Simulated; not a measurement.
**C3N4 (graphitic carbon nitride, triazine, flat): G0W0 under other settings**

Aim: change settings of a G0W0 run on C3N4 (graphitic carbon nitride, triazine, flat) and see what moves.

Program: an electronic-structure code. Level of theory: G0W0 on PBE, plane waves, PAW; PAW set soft_1. Results are calculated unless marked as measured.

In doubt: GW ran without a cut-off Coulomb interaction for the vacuum (step 5), so the values of those runs are not to be relied on.

### Step 1. The starting structure

The cell holds 7 atoms: 3 C and 4 N. Its edges and angles: a = 4.782 Å, b = 4.782 Å, c = 23.200 Å, α = 90.0°, β = 90.0°, γ = 120.0°. Vacuum lies along c.

As a file:

```cif
data_structure
_symmetry_space_group_name_H-M 'P 1'
_symmetry_Int_Tables_number 1
_cell_length_a 4.7817
_cell_length_b 4.7817
_cell_length_c 23.2000
_cell_angle_alpha 90.000
_cell_angle_beta 90.000
_cell_angle_gamma 120.000
_cell_volume 459.39
loop_
_atom_site_label
_atom_site_type_symbol
_atom_site_fract_x
_atom_site_fract_y
_atom_site_fract_z
_atom_site_occupancy
C1 C 0.18652 0.84326 0.50000 1
C2 C 0.65674 0.31348 0.50000 1
C3 C 0.65674 0.84326 0.50000 1
N4 N 0.33680 0.16320 0.50000 1
N5 N 0.33680 0.67361 0.50000 1
N6 N 0.82639 0.16320 0.50000 1
N7 N 0.83333 0.66667 0.50000 1
```

The structure was relaxed with PBE. The runs that relaxed it are not among those shown. The Coulomb interaction is cut off across the vacuum.

### Step 2. The base run: 3×3×1 mesh, 254 empty bands, screening to 39 eV, PAW set soft_1 files

Now the one-shot GW correction: screening in the RPA, then the self-energy of the levels asked for. This step takes PAW set soft_1 files.

The input, input.yaml:

```yaml
crystal:
  lattice:
    - [4.7816677628, 0.0, 0.0]
    - [-2.3908338814, 4.141045755, 0.0]
    - [0.0, 0.0, 23.2]
  atoms:
    - { symbol: C, position: [0.1865246384, 0.8432623192, 0.5] }
    - { symbol: C, position: [0.6567376808, 0.3134753616, 0.5] }
    - { symbol: C, position: [0.6567376808, 0.8432623192, 0.5] }
    - { symbol: "N", position: [0.3368037031, 0.1631962969, 0.5] }
    - { symbol: "N", position: [0.3368037031, 0.6736074062, 0.5] }
    - { symbol: "N", position: [0.8263925938, 0.1631962969, 0.5] }
    - { symbol: "N", position: [0.8333333333, 0.6666666667, 0.5] }
  periodic: [true, true, false]
kpoints:
  mp_grid: { grid: [3, 3, 1] }
hamiltonian:
  xc: pbe
  pseudopotentials: { kind: paw, paw: { folder: soft_1 } }
scf:
  occupations: { method: fixed }
gw:
  n_empty_bands: 254
  ecut_chi: 39.0
  qp_bands: [v2, c2]
  qp_kpoints: band_edges
  screening: { model: contour_deformation }
```

Launch:

```console
dft run input.yaml --threads 4 --pin off --max-ram 17510MiB --backend cpu --events-out ev --progress --plain --runs-dir out
```

Numbers of over 12 decimals in the logs are rounded to 6 here.

Output:

```text
Engine: dft, aarch64-unknown-linux-gnu
Pseudopotentials: kind: paw
Pseudopotential: C, paw, valence charge 4, recommended cutoff 420 eV (normal), soft_1/C.paw
Pseudopotential: N, paw, valence charge 5, recommended cutoff 420 eV (normal), soft_1/N.paw
Functional definition: PBE
  parameter kappa = 0.804
  parameter beta = 0.066725
  exchange = pbe_x(kappa = kappa, mu = beta*pi^2/3)
  correlation = pbe_c(beta = beta)
Crystal: 7 atoms, lattice volume = 459.386 Å³
Basis set: ecut = 420 eV, 8879 PW (Γ)
Bands: 23, of which v1, the nominal top of the filled ones, is band 16 counted from 1 (15 counted from 0)
Symmetry: 12 space group operations
Space group: P-6m2 (ITA 187), of the structure as read, at distance tolerance 7.7e-5 Å
k-points: 3 of 9 (time reversal used)
Non-local potential: C, projectors of the file, l = 0: 2, l = 1: 2, l = 2: 1
Non-local potential: N, projectors of the file, l = 0: 2, l = 1: 2, l = 2: 1
PAW form: soft (Blöchl's): semilocal exchange-correlation on the pseudo side does not see the compensation charge
PAW one-centre angular grid: C, 110 points (default); XC on 64 Gauss nodes
PAW one-centre angular grid: N, 110 points (default); XC on 64 Gauss nodes
Initial density: superposition of atomic densities (neutral atoms: chi_scale 0, normalization atom)
Initial wavefunctions: pseudopotential atomic-orbital guess
Functional: x = pbe(κ = 0.804, μ = 0.219515), c = pbe(β = 0.066725)
SCF iter   1: F=—  HF=-2290.583921 eV  |F-HF|=—  |Δ(HF+E_count)|=         —  Δρ=5.71e-2  dr2=1.31e1  ethr=3.10e-3  ⟨swp⟩=6.7  Hψ=378  notcnv=0  defer=15
preconditioner: auto → Resta (q_TF=auto, 1.750 Å⁻¹)  ε∞=1.4  [insulator: Δε(μ)=3.847 eV  Ē_g=16.549 eV  n_scr=54 (ndim 8)  ℏωp=9.8 eV  f_vac=0.810  ε∞_Penn≈1.4  vacuum switching on, ρ_ref=2.0e-2 e/Å³]
SCF iter   2: F=—  HF=-2287.006205 eV  |F-HF|=—  |Δ(HF+E_count)|=    3.58e0  Δρ=3.14e-2  dr2=2.94e0  ethr=3.10e-3  ⟨swp⟩=3.7  Hψ=190  notcnv=0  defer=15
SCF iter   3: F=—  HF=-2286.354644 eV  |F-HF|=—  |Δ(HF+E_count)|=   6.52e-1  Δρ=1.16e-2  dr2=4.22e-1  ethr=3.10e-3  ⟨swp⟩=3.0  Hψ=157  notcnv=0  defer=15
SCF iter   4: F=—  HF=-2286.274866 eV  |F-HF|=—  |Δ(HF+E_count)|=   7.98e-2  Δρ=5.44e-3  dr2=8.56e-2  ethr=1.32e-3  ⟨swp⟩=2.7  Hψ=137  notcnv=0  defer=14
SCF iter   5: F=—  HF=-2286.258588 eV  |F-HF|=—  |Δ(HF+E_count)|=   1.63e-2  Δρ=1.51e-3  dr2=3.26e-3  ethr=2.67e-4  ⟨swp⟩=2.0  Hψ=113  notcnv=0  defer=15
SCF iter   6: F=—  HF=-2286.259068 eV  |F-HF|=—  |Δ(HF+E_count)|=   4.80e-4  Δρ=3.11e-4  dr2=2.00e-4  ethr=1.02e-5  ⟨swp⟩=3.0  Hψ=110  notcnv=0  defer=15
SCF iter   7: F=—  HF=-2286.259148 eV  |F-HF|=—  |Δ(HF+E_count)|=   8.04e-5  Δρ=4.62e-5  dr2=5.64e-6  ethr=6.24e-7  ⟨swp⟩=2.3  Hψ=120  notcnv=0  defer=15
SCF iter   8: F=—  HF=-2286.259151 eV  |F-HF|=—  |Δ(HF+E_count)|=   2.45e-6  Δρ=2.32e-5  dr2=1.77e-6  ethr=1.76e-8  ⟨swp⟩=3.0  Hψ=140  notcnv=0  defer=15
SCF iter   9: F=-2286.259150 eV  HF=-2286.259150 eV  |F-HF|=7.32e-8  |Δ(HF+E_count)|=   6.99e-7  Δρ=5.72e-6  dr2=9.66e-8  ethr=3.13e-10  ⟨swp⟩=17.3  Hψ=591  notcnv=0
SCF 1 converged in 9 iterations: F = -2286.259150 eV  dr2 = 9.66e-8
[...]
NSCF: frozen V_eff on 3 k-points
G₀W₀ screening: q 1/3
[... further progress lines ...]
NSCF: frozen V_eff on 1 k-points
SCF converged after 9 iterations
Free energy (F): -2286.259150 eV
Harris-Foulkes:  -2286.259150 eV  (|F-HF|=7.32e-8)
Internal energy: -2286.259150 eV  (E = F + TS)
E sigma→0 (E₀):  -2286.259150 eV
Fermi energy:    -4.516078 eV
--- Per-component energies (eV) ---
  E_band       = -456.148660
  E_kinetic    = 780.598580
  E_local      = -25813.580342  (includes V_loc(G=0)·N_el)
  E_nonlocal   = 210.199900
  E_hartree    = 12469.932931
  E_xc         = -373.400497
  E_vxc        = -467.701298  (∫ρ·V_xc dr)
  E_paw        = -813.229084  (= ΣΔE_a)
  E_vpaw       = -105.553050  (= ΣTr[D̂ρ^β])
  E_aug_tail   = 0.003837  (compensation charges beyond the density's cutoff)
  E_ewald      = 11253.215524
  E_smearing   = -0.000000  (= −TS)
  E_closure    = 0.000000  (closes the sum)
  Σ components = -2286.259150   (vs F -2286.259150, Δ=0.00e0)
--- Band table (eV) ---
  k-point 0: bands = [... 12 lower, -8.1521, -7.1655, -4.5161, -4.5161, -2.8777, -2.8777, -0.9264 (-0.9267°), -0.2067 (-0.2222°), ... 3 higher]
  k-point 1: bands = [... 12 lower, -8.3290, -6.7327, -6.3939, -4.8441, -2.3147, -1.3322, 0.0187 (0.0184°), 0.7603 (0.7456°), ... 3 higher]
  k-point 2: bands = [... 12 lower, -7.9723, -7.9236, -6.2087, -5.5847, -2.4983, 0.0333, 1.6274 (1.6274°), 1.7992 (1.7991°), ... 3 higher]
  ° read free of the cell's end (the report's vacuum.weakly_bound_levels)
--- G₀W₀: contour deformation, 6 samples at zero and on the imaginary axis and 1 off it, 9 q-points, 254 empty bands' worth ---
  eigenvalues of the whole cell's RPA ε∞ on this k-mesh (on a slab, of 1 + 4πα/V) = 1.0744, 1.6369, 1.6369; static W/v taken at q = 0 is 0.741149
  gw.qp_kpoints: band_edges: 3 of 3 stored k-points solved, in 1 pass; an edge of the gap read off the rows below is read off those points alone
  `?` marks the rows in doubt; gw_qp.tsv's column doubts and the gw_qp event give each row's grounds
    ik  band        ε_KS         Σx   Σc(E_QP)       V_xc       Z   E_QP_lin       E_QP  E_QP is
     0    15     -4.5161   -24.3381     4.1298   -19.4882  0.7627    -5.2489    -5.2361  root
     0    16     -4.5161   -24.3381     4.1298   -19.4882  0.7627    -5.2489    -5.2361  root
     0    17     -2.8777   -10.3882    -2.9170   -15.3307  0.7882    -0.7488    -0.8522  root ?
     0    18     -2.8777   -10.3882    -2.9170   -15.3307  0.7882    -0.7488    -0.8522  root ?
     1    15     -6.3939   -23.9988     4.6262   -18.5520  0.7191    -7.2441    -7.2145  root
     1    16     -4.8441   -24.2773     4.2370   -19.2769  0.7562    -5.6229    -5.6073  root
     1    17     -2.3147   -10.8054    -3.1642   -16.1048  0.7778    -0.0351    -0.1794  root ?
     1    18     -1.3322   -10.3459    -3.5472   -15.9934  0.7676     0.9612     0.7680  root ?
     2    15     -6.2087   -20.1411     2.2733   -17.5010  0.7706    -6.5779    -6.5755  root
     2    16     -5.5847   -23.7962     4.3566   -18.6326  0.7396    -6.4139    -6.3918  root
     2    17     -2.4983   -10.3651    -3.0724   -15.5508  0.7830    -0.2551    -0.3850  root ?
     2    18      0.0333   -10.7222    -4.4499   -17.2087  0.7206     2.4216     2.0700  root ?
```

Wall time 31 s (4 threads of Arm Neoverse V1, shared host); peak memory 2 GiB.

In the SCF lines HF is the Harris–Foulkes energy and dr2 the Hartree energy of the density residual, in eV; the loop may stop once dr2 is under the threshold and the program's other checks hold. Hψ counts applications of the Hamiltonian.

Numbers from this step:

```
bands summed                                 : 270
plane waves in the screening matrix          : 269
q-points in the mesh                         : 9
G0W0 gap on the mesh                         : 4.384 eV
k of the valence top                         : 0, 0, 0
k of the conduction bottom                   : 0, 0, 0
starting gap on the mesh                     : 1.638 eV
Z at the valence top                         : 0.7627
Z at the conduction bottom                   : 0.7882
least direct G0W0 gap on the computed points : 4.384 eV
```

The gap on the mesh goes from 1.64 eV to 4.38 eV, a correction of +2.75 eV. The program marks an edge row as in doubt. Between the two edge states, bare exchange in place of the xc potential would open the gap by 9.79 eV, and correlation takes back 7.05 eV.

### Step 3. Variant: frequency model

input.yaml: that of step 2 with these lines changed.

```diff
@@ -26,2 +26,2 @@
   qp_kpoints: band_edges
-  screening: { model: contour_deformation }
+  screening: { model: godby_needs }
```

Output:

```text
[...]
Crystal: 7 atoms, lattice volume = 459.386 Å³
Basis set: ecut = 420 eV, 8879 PW (Γ)
Bands: 23, of which v1, the nominal top of the filled ones, is band 16 counted from 1 (15 counted from 0)
[... 1 set-up line as in the run before ...]
[...]
k-points: 3 of 9 (time reversal used)
[...]
SCF iter   1: F=—  HF=-2290.583921 eV  |F-HF|=—  |Δ(HF+E_count)|=         —  Δρ=5.71e-2  dr2=1.31e1  ethr=3.10e-3  ⟨swp⟩=6.7  Hψ=378  notcnv=0  defer=15
[...]
SCF iter   9: F=-2286.259150 eV  HF=-2286.259150 eV  |F-HF|=7.32e-8  |Δ(HF+E_count)|=   6.99e-7  Δρ=5.72e-6  dr2=9.66e-8  ethr=3.13e-10  ⟨swp⟩=17.3  Hψ=591  notcnv=0
SCF 1 converged in 9 iterations: F = -2286.259150 eV  dr2 = 9.66e-8
[...]
NSCF: frozen V_eff on 3 k-points
G₀W₀ screening: q 1/3
[... further progress lines ...]
[...]
SCF converged after 9 iterations
Free energy (F): -2286.259150 eV
[...]
GN-PPA: 110694/586609 pairs with Re ω̃² < 0 across q-mesh
[...]
0    15     -4.5161   -24.3381     4.1153   -19.4882  0.8119    -5.2546    -5.2507  root
     0    16     -4.5161   -24.3381     4.1153   -19.4882  0.8119    -5.2546    -5.2507  root
     0    17     -2.8777   -10.3882    -2.7319   -15.3307  0.8316    -0.6415    -0.6671  root
     0    18     -2.8777   -10.3882    -2.7319   -15.3307  0.8316    -0.6415    -0.6671  root
     1    15     -6.3939   -23.9988     4.4594   -18.5520  0.8008    -7.3894    -7.3813  root
     1    16     -4.8441   -24.2773     4.2005   -19.2769  0.8093    -5.6487    -5.6439  root
     1    17     -2.3147   -10.8054    -2.9030   -16.1048  0.8267     0.1143     0.0818  root
     1    18     -1.3322   -10.3459    -3.1921   -15.9934  0.8264     1.1607     1.1231  root
     2    15     -6.2087   -20.1411     2.2541   -17.5010  0.8179    -6.5956    -6.5948  root
     2    16     -5.5847   -23.7962     4.2564   -18.6326  0.8051    -6.4983    -6.4920  root
     2    17     -2.4983   -10.3651    -2.8426   -15.5508  0.8295    -0.1250    -0.1552  root
     2    18      0.0333   -10.7222    -3.7339   -17.2087  0.8165     2.8433     2.7860  root
[key lines of the parts left out:]
Fermi energy:    -4.516078 eV
```

Elapsed: 29 s, on 4 threads; peak memory 2 GiB; 1.8 min of CPU time.

The G0W0 gap on the mesh is 4.584 eV.

Against the base:

| setting | base | variant |
| --- | --- | --- |
| frequency model | contour deformation | plasmon pole |

| quantity | variant | base |
| --- | --- | --- |
| starting gap on the mesh | 1.638 | 1.638 |
| G0W0 gap on the mesh | 4.584 | 4.384 |
| least direct G0W0 gap on the computed points | 4.584 | 4.384 |
| Z at the valence top | 0.812 | 0.763 |
| Z at the conduction bottom | 0.832 | 0.788 |

### Step 4. Variant: taller cell

The cell differs from the one that the last finished run ended in (c 23.200 → 35.200 Å).

input.yaml: that of step 3 with these lines changed.

```diff
@@ -4,3 +4,3 @@
     - [-2.3908338814, 4.141045755, 0.0]
-    - [0.0, 0.0, 23.2]
+    - [0.0, 0.0, 35.2]
   atoms:
@@ -22,3 +22,3 @@
 gw:
-  n_empty_bands: 254
+  n_empty_bands: 385
   ecut_chi: 39.0
@@ -26,2 +26,2 @@
   qp_kpoints: band_edges
-  screening: { model: godby_needs }
+  screening: { model: contour_deformation }
```

Output:

```text
[...]
Crystal: 7 atoms, lattice volume = 696.999 Å³
Basis set: ecut = 420 eV, 13443 PW (Γ)
Bands: 23, of which v1, the nominal top of the filled ones, is band 16 counted from 1 (15 counted from 0)
[... 1 set-up line as in the run before ...]
[...]
k-points: 3 of 9 (time reversal used)
[...]
SCF iter   1: F=—  HF=-2290.585304 eV  |F-HF|=—  |Δ(HF+E_count)|=         —  Δρ=4.64e-2  dr2=1.31e1  ethr=3.10e-3  ⟨swp⟩=7.0  Hψ=394  notcnv=0  defer=15
[...]
SCF iter   9: F=-2286.258962 eV  HF=-2286.258962 eV  |F-HF|=5.16e-9  |Δ(HF+E_count)|=   5.83e-9  Δρ=1.85e-6  dr2=1.33e-8  ethr=3.13e-10  ⟨swp⟩=28.3  Hψ=576  notcnv=0
SCF 1 converged in 9 iterations: F = -2286.258962 eV  dr2 = 1.33e-8
[...]
G₀W₀ screening: q 1/3
[... further progress lines ...]
[...]
SCF converged after 9 iterations
Free energy (F): -2286.258962 eV
[...]
0    15     -4.5163   -24.3381     4.1246   -19.4882  0.7630    -5.2546    -5.2416  root
     0    16     -4.5163   -24.3381     4.1246   -19.4882  0.7630    -5.2546    -5.2416  root
     0    17     -2.8779   -10.3882    -2.9165   -15.3307  0.7883    -0.7484    -0.8519  root ?
     0    18     -2.8779   -10.3882    -2.9165   -15.3307  0.7883    -0.7484    -0.8519  root ?
     1    15     -6.3941   -23.9988     4.6216   -18.5521  0.7193    -7.2492    -7.2193  root
     1    16     -4.8443   -24.2774     4.2317   -19.2769  0.7564    -5.6287    -5.6129  root
     1    17     -2.3149   -10.8054    -3.1640   -16.1049  0.7780    -0.0350    -0.1794  root ?
     1    18     -1.3324   -10.3459    -3.5472   -15.9934  0.7678     0.9609     0.7678  root ?
     2    15     -6.2089   -20.1412     2.2717   -17.5010  0.7708    -6.5799    -6.5775  root
     2    16     -5.5849   -23.7963     4.3515   -18.6326  0.7398    -6.4195    -6.3971  root
     2    17     -2.4985   -10.3651    -3.0722   -15.5508  0.7832    -0.2551    -0.3850  root ?
     2    18      0.0331   -10.7223    -4.4505   -17.2087  0.7208     2.4209     2.0692  root ?
[key lines of the parts left out:]
Fermi energy:    -4.516301 eV
```

It took 87 s on 4 threads; peak memory 4.4 GiB; 5.4 min of CPU time.

The G0W0 gap on the mesh is 4.390 eV.

Against the base:

| setting | base | variant |
| --- | --- | --- |
| empty bands | 254 | 385 |
| cell height (Å) | 23.2 | 35.2 |

| quantity | variant | base |
| --- | --- | --- |
| starting gap on the mesh | 1.638 | 1.638 |
| G0W0 gap on the mesh | 4.390 | 4.384 |
| least direct G0W0 gap on the computed points | 4.390 | 4.384 |
| Z at the valence top | 0.763 | 0.763 |
| Z at the conduction bottom | 0.788 | 0.788 |

### Step 5. Variant: repeated sheets, Coulomb interaction not cut

The cell differs from the one that the last finished run ended in (c 35.200 → 8.000 Å).

input.yaml: that of step 4 with these lines changed.

```diff
@@ -4,3 +4,3 @@
     - [-2.3908338814, 4.141045755, 0.0]
-    - [0.0, 0.0, 35.2]
+    - [0.0, 0.0, 8.0]
   atoms:
@@ -13,3 +13,3 @@
     - { symbol: "N", position: [0.8333333333, 0.6666666667, 0.5] }
-  periodic: [true, true, false]
+  periodic: [true, true, true]
 kpoints:
@@ -22,3 +22,3 @@
 gw:
-  n_empty_bands: 385
+  n_empty_bands: 87
   ecut_chi: 39.0
```

Output:

```text
[...]
Crystal: 7 atoms, lattice volume = 158.409 Å³
Basis set: ecut = 420 eV, 3057 PW (Γ)
Bands: 23, of which v1, the nominal top of the filled ones, is band 16 counted from 1 (15 counted from 0)
[... 1 set-up line as in the run before ...]
[...]
k-points: 3 of 9 (time reversal used)
[...]
SCF iter   1: F=—  HF=-2290.581513 eV  |F-HF|=—  |Δ(HF+E_count)|=         —  Δρ=9.72e-2  dr2=1.31e1  ethr=3.10e-3  ⟨swp⟩=5.0  Hψ=306  notcnv=0  defer=15
[...]
SCF iter   8: F=-2286.258618 eV  HF=-2286.258618 eV  |F-HF|=4.10e-9  |Δ(HF+E_count)|=   1.13e-6  Δρ=7.16e-6  dr2=3.58e-8  ethr=3.13e-10  ⟨swp⟩=9.7  Hψ=399  notcnv=0
SCF 1 converged in 8 iterations: F = -2286.258618 eV  dr2 = 3.58e-8
[...]
G₀W₀ screening: q 1/3
[... further progress lines ...]
[...]
SCF converged after 8 iterations
Free energy (F): -2286.258618 eV
[...]
0    15     -0.2271   -24.3301     4.2931   -19.4880  0.7594    -0.7833    -0.7761  root
     0    16     -0.2271   -24.3301     4.2931   -19.4880  0.7594    -0.7833    -0.7761  root
     0    17      1.4115   -10.4145    -2.9871   -15.3324  0.7840     3.4322     3.3423  root
     0    18      1.4115   -10.4145    -2.9871   -15.3324  0.7840     3.4322     3.3423  root
     1    15     -2.1051   -24.0046     4.7859   -18.5516  0.7141    -2.7877    -2.7722  root
     1    16     -0.5551   -24.2726     4.3999   -19.2768  0.7527    -1.1602    -1.1511  root
     1    17      1.9742   -10.8288    -3.2329   -16.1059  0.7735     4.1452     4.0184  root ?
     1    18      2.9581   -10.3712    -3.6141   -16.0130  0.7628     5.1503     4.9859  root ?
     2    15     -1.9198   -20.1262     2.4288   -17.5009  0.7659    -2.1169    -2.1162  root
     2    16     -1.2958   -23.7971     4.5196   -18.6323  0.7359    -1.9550    -1.9410  root
     2    17      1.7912   -10.4005    -3.1350   -15.5575  0.7788     3.9270     3.8132  root ?
     2    18      4.3245   -10.7360    -4.4864   -17.2386  0.7180     6.6277     6.3407  root ?
[key lines of the parts left out:]
Fermi energy:    -0.227145 eV
```

Wall time 3.5 s (4 threads); peak memory 0.49 GiB.

Against the base:

| setting | base | variant |
| --- | --- | --- |
| empty bands | 254 | 87 |
| cell height (Å) | 23.2 | 8.0 |
| Coulomb cut-off | across the vacuum | none |

| quantity | variant | base |
| --- | --- | --- |
| starting gap on the mesh | 1.639 | 1.638 |
| G0W0 gap on the mesh | 4.118 | 4.384 |
| least direct G0W0 gap on the computed points | 4.118 | 4.384 |
| Z at the valence top | 0.759 | 0.763 |
| Z at the conduction bottom | 0.784 | 0.788 |

### Step 6. Results

```
base                                         : 4.38 eV, 31 s
frequency model                              : 4.58 eV, 29 s
taller cell                                  : 4.39 eV, 87 s
repeated sheets, Coulomb interaction not cut : 4.12 eV, 3.5 s
```

In words: Frequency model: the gap moves by +0.20 eV. Taller cell: the gap moves by +0.01 eV and the time by a factor of 2.8. The variant differs from the base in empty bands and cell height together, so the change can't be laid to one of them. Repeated sheets, Coulomb interaction not cut: the gap moves by −0.27 eV and the time by a factor of 0.11; such settings are too crude to quote. The variant differs from the base in empty bands, cell height and Coulomb cut-off together, so the change can't be laid to one of them. All runs here use a coarse mesh and modest cutoffs; they test settings and are not final values. Mesh or cutoff lie under what a gap needs, so these runs test behaviour and cost; their gaps are not to be quoted. The mesh in the plane is coarse for a sheet; gap and any exciton binding can still move on denser ones. The program marks a band-edge row as in doubt, so the gap is less sure than its digits.

[Paths, hosts, dates, memory and timing lines, banners, echoed tables and standing remarks are left out of the program output.]

[Logs are printed without paths, hosts, clocks, repeated set-up lines and the standing remarks that a program may print on its own settings, such as how far it seeks lower states.]

[Runs of the session that timed out or met a known fault of the program may be left out.]

[Cells called generated may have been cut or substituted from an entry of the Crystallography Open Database or the Materials Project.]

[Hosts, paths, dates, database ids (printed as entryN), source tags and the programs' standing remarks are cut or masked in the printed files.]
